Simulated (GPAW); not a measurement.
# Anisotropy of zigzag Fe chain, bond 2.597 A

One collinear state of zigzag Fe chain, bond 2.597 A is converged, and its anisotropy computed from it.

Main program and level: GPAW 26.7.0; PBE; plane waves with GPAW's PAW setups, scalar-relativistic.

Most raw output is cut from this account.

### Step 1. Starting point

The cell holds 2 atoms: 2 Fe. Its edges and angles: a = 12.000 Å, b = 12.000 Å, c = 3.116 Å, α = 90.0°, β = 90.0°, γ = 90.0°. model lattice. Vacuum lies along a and b. The structure's axis is c.

### Step 2. The magnetic state

All later steps read the density of this run.

File order1.py:

```python
import json
import numpy as np
from ase import Atoms
from ase.parallel import paropen, parprint
from gpaw import GPAW

atoms = Atoms(['Fe', 'Fe'],
    cell=[[12.0, 0.0, 0.0],
         [0.0, 12.0, 0.0],
         [0.0, 0.0, 3.1164]],
    scaled_positions=[[0.41343333, 0.5, 0.0],
         [0.58656667, 0.5, 0.5]],
    pbc=True,
    magmoms=[2.8, 2.8])
atoms.calc = GPAW(mode={'name': 'pw', 'ecut': 550},
    xc='PBE',
    kpts={'size': (1, 1, 10), 'gamma': True},
    occupations={'name': 'fermi-dirac', 'width': 0.1},
    convergence={'density': 1e-05, 'energy': 1e-05},
    maxiter=200,
    symmetry={'tolerance': 1e-4},
    txt='order1.txt')
e = atoms.get_potential_energy(force_consistent=True)
res = {'free_energy': e, 'energy_sigma0': atoms.get_potential_energy(), 'fermi_energy': atoms.calc.get_fermi_level()}
res['moments'] = atoms.get_magnetic_moments().tolist()
res['total'] = atoms.get_magnetic_moment()
parprint('site moments (muB):', np.round(res['moments'], 3))
parprint(f"total moment: {res['total']:.3f} muB")
parprint(f'free energy: {e:.6f} eV')
atoms.calc.write('order1.gpw')
with paropen('results.json', 'w') as f:
    json.dump(res, f)
```

On the command line:

```console
$ OMP_NUM_THREADS=1 python3 order1.py > order1.log
```

It took 60 s on 1 MPI rank of Intel Xeon 6975P-C (Granite Rapids), shared host; peak memory 0.41 GiB.

Numbers from this step:

| Item | Value |
| --- | --- |
| magnetization | 6.825 μB |
| final state | ferromagnetic |
| largest moment | 3.093 μB |

After 19 cycles the largest moment stands at 3.09 μB.

### Step 3. Non-self-consistent run

The steps that follow sum over empty states, which the ground-state run does not converge; 22 states a spin are converged here at the frozen density and written with their wave functions.

It starts from the saved density of the lowest of the states tried.

File nscf.py:

```python
from gpaw import GPAW

calc = GPAW('order1.gpw').fixed_density(
    kpts={'size': (1, 1, 16), 'gamma': True},
    nbands=26,
    convergence={'bands': 22, 'eigenstates': 1e-9},
    eigensolver='ppcg',
    parallel={'domain': 1},
    txt='nscf.txt')
calc.write('nscf.gpw', mode='all')
```

On the command line:

```console
$ OMP_NUM_THREADS=1 python3 nscf.py > nscf.log
```

The job ended after 97 s (1 MPI rank; peak memory 0.49 GiB).

### Step 4. Easy axis by the force theorem

Spin–orbit coupling is added in the basis of the saved states for each direction of the moments. The change in the band energy is the anisotropy energy, with no new self-consistent run.

File anisotropy.py:

```python
import json
import numpy as np
from ase.parallel import paropen, parprint
from gpaw import GPAW
from gpaw.spinorbit import soc_eigenstates

calc = GPAW('nscf.gpw')
angles = [[0.0, 0.0], [90.0, 0.0], [90.0, 90.0], [15.0, 0.0], [30.0, 0.0], [45.0, 0.0], [60.0, 0.0], [75.0, 0.0]]  # theta, phi in degrees
res = {'rows': []}
for scale in [1.0, 0.5, 2.0]:
    e0 = None
    for theta, phi in angles:
        soc = soc_eigenstates(calc, n2=22, scale=scale, theta=theta, phi=phi)
        e = soc.calculate_band_energy()
        e0 = e if e0 is None else e0
        orbital = soc.get_orbital_magnetic_moments()
        res['rows'].append([scale, theta, phi, 1000 * (e - e0), orbital.tolist()])
        parprint(f'scale {scale} theta {theta:6.1f} phi {phi:6.1f}  dE = {1000 * (e - e0):9.4f} meV  |L| =', np.round(np.linalg.norm(orbital, axis=1), 4))
with paropen('results.json', 'w') as f:
    json.dump(res, f)
```

On the command line:

```console
$ OMP_NUM_THREADS=1 python3 anisotropy.py > anisotropy.log
```

Wall time 3.6 s (1 MPI rank); peak memory 0.23 GiB.

Directions, in the order of the table: z (the chain axis); x; y; 0.17 of the way from z (the chain axis) to x; 0.33 of the way from z (the chain axis) to x; 0.50 of the way from z (the chain axis) to x; 0.67 of the way from z (the chain axis) to x; 0.83 of the way from z (the chain axis) to x.

Theta from the Cartesian z axis, phi from x; spin up lies along the direction. Anisotropy, by row:

| spin-orbit scale | theta (degrees) | phi (degrees) | band energy less the first direction's (meV a cell) | orbital moment of atom 1 along the direction (μB) | sum of orbital moments along the direction (μB a cell) |
| --- | --- | --- | --- | --- | --- |
| 1 | 0 | 0 | 0 | 0.1239 | 0.2478 |
| 1 | 90 | 0 | 0.3444 | 0.1225 | 0.245 |
| 1 | 90 | 90 | -0.9209 | 0.1279 | 0.2557 |
| 1 | 15 | 0 | 0.02416 | 0.1238 | 0.2476 |
| 1 | 30 | 0 | 0.08935 | 0.1235 | 0.2469 |
| 1 | 45 | 0 | 0.1765 | 0.1231 | 0.2461 |
| 1 | 60 | 0 | 0.2615 | 0.1227 | 0.2455 |
| 1 | 75 | 0 | 0.3224 | 0.1226 | 0.2451 |
| 0.5 | 0 | 0 | 0 | 0.06213 | 0.1243 |
| 0.5 | 90 | 0 | 0.08649 | 0.06143 | 0.1229 |
| 0.5 | 90 | 90 | -0.2356 | 0.06412 | 0.1282 |
| 0.5 | 15 | 0 | 0.005864 | 0.06208 | 0.1242 |
| 0.5 | 30 | 0 | 0.02183 | 0.06194 | 0.1239 |
| 0.5 | 45 | 0 | 0.04352 | 0.06176 | 0.1235 |
| 0.5 | 60 | 0 | 0.06507 | 0.06159 | 0.1232 |
| 0.5 | 75 | 0 | 0.08076 | 0.06147 | 0.1229 |
| 2 | 0 | 0 | 0 | 0.2462 | 0.4924 |
| 2 | 90 | 0 | 1.368 | 0.2431 | 0.4861 |
| 2 | 90 | 90 | -3.488 | 0.2536 | 0.5073 |
| 2 | 15 | 0 | 0.1075 | 0.2457 | 0.4915 |
| 2 | 30 | 0 | 0.3893 | 0.2446 | 0.4893 |
| 2 | 45 | 0 | 0.7463 | 0.2436 | 0.4872 |
| 2 | 60 | 0 | 1.072 | 0.2431 | 0.4861 |
| 2 | 75 | 0 | 1.292 | 0.243 | 0.486 |

### Step 5. Outcome

```
state                              : ferromagnetic
largest site moment                : 3.09 μB
spread of the directions' energies : 1.27 meV a cell
easiest direction tried            : y
```

**Reading.** About the ferromagnetic state the directions differ by 1.27 meV a cell, with y easiest. The anisotropy comes from the force theorem at a frozen potential; it needs a check on a finer mesh, and shape anisotropy is not in it. Doubling the coupling multiplies the difference between the first two directions by 4.0; second-order perturbation theory gives 4.

[Logs and program files are shortened in this print: banners, set-up blocks, solver, clock and traceback lines can be left out without a mark of their own.]

[Logs are printed without paths, hosts, clocks, repeated set-up lines and the standing remarks that a program may print on its own settings, such as how far it seeks lower states.]

[Hosts, paths, dates, database ids (printed as entryN), source tags and the programs' standing remarks are cut or masked in the printed files.]

[Where a cell is said to come from a database of computed structures, the database is the Materials Project.]
